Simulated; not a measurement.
# A thicker film of Li2Se (110) from two thinner ones

In a field along its normal an insulating film takes a dipole p. Written as a length, p/(ε₀AE), it should grow by 1 − 1/ε for each ångström added.

Set-up. Plane waves with PAW datasets (the program's set soft_2), PBEsol; antifluorite films relaxed at a bulk in-plane lattice constant near the measured one, then held in weak fields of both signs with a dipole correction (A is the cell's area, E the outer field).

```
    run  distance between the outer atoms (Å)  p/(ε₀AE) (Å)
4 units                                 6.193         7.200
6 units                                10.401        10.442
9 units                                16.685             ?
```

Q: Estimate the withheld value from the rows shown.

Two rows fix a line: slope = (10.442 − 7.200) / (10.401 − 6.193) = 0.7704, intercept 2.4290. That slope means ε = 1/(1 − 0.7704) = 4.36. At 16.685 it gives 0.7704 × 16.685 + 2.4290 = 15.283 Å, beyond the rows fitted. Rounding of the rows alone allows about ±0.004 Å there; two rows can't show whether the line holds.

The run itself gives 15.293 Å: a miss of +0.010 Å, or 0.1 % of the value. The length is met to within 1 %, though ε is more sensitive than the length: the two thickest films give ε = 4.39.

**Limits.** This is the electronic response alone. A unit is one step of the cut along the normal (a plane, a pair of planes or a cell), and the layers relax along it, away from their bulk spacing where the functional's lattice constant differs from the one held.

Measured cost of this study's runs, whether or not they are used above (PBEsol, Li2Se, k-mesh 6×6×1, cutoff 420 eV), all on 4 threads of Arm Neoverse V1, shared host:

| run | atoms | runs | wall time |
| --- | --- | --- | --- |
| relaxation of atoms | 12 | 3 | 47 s to 1.7 min each |
| SCF | 12 | 2 | 21 s each |
| relaxation of atoms | 18 | 1 | 3.2 min |
| SCF | 18 | 2 | 42 to 43 s each |
| relaxation of atoms and DOS | 27 | 1 | 8.2 min |
| SCF | 27 | 2 | 95 to 99 s each |
| relaxation of atoms | 27 | 2 | 3.3 min each |

[Logs are printed without paths, hosts, clocks, repeated set-up lines and the standing remarks that a program may print on its own settings, such as how far it seeks lower states.]
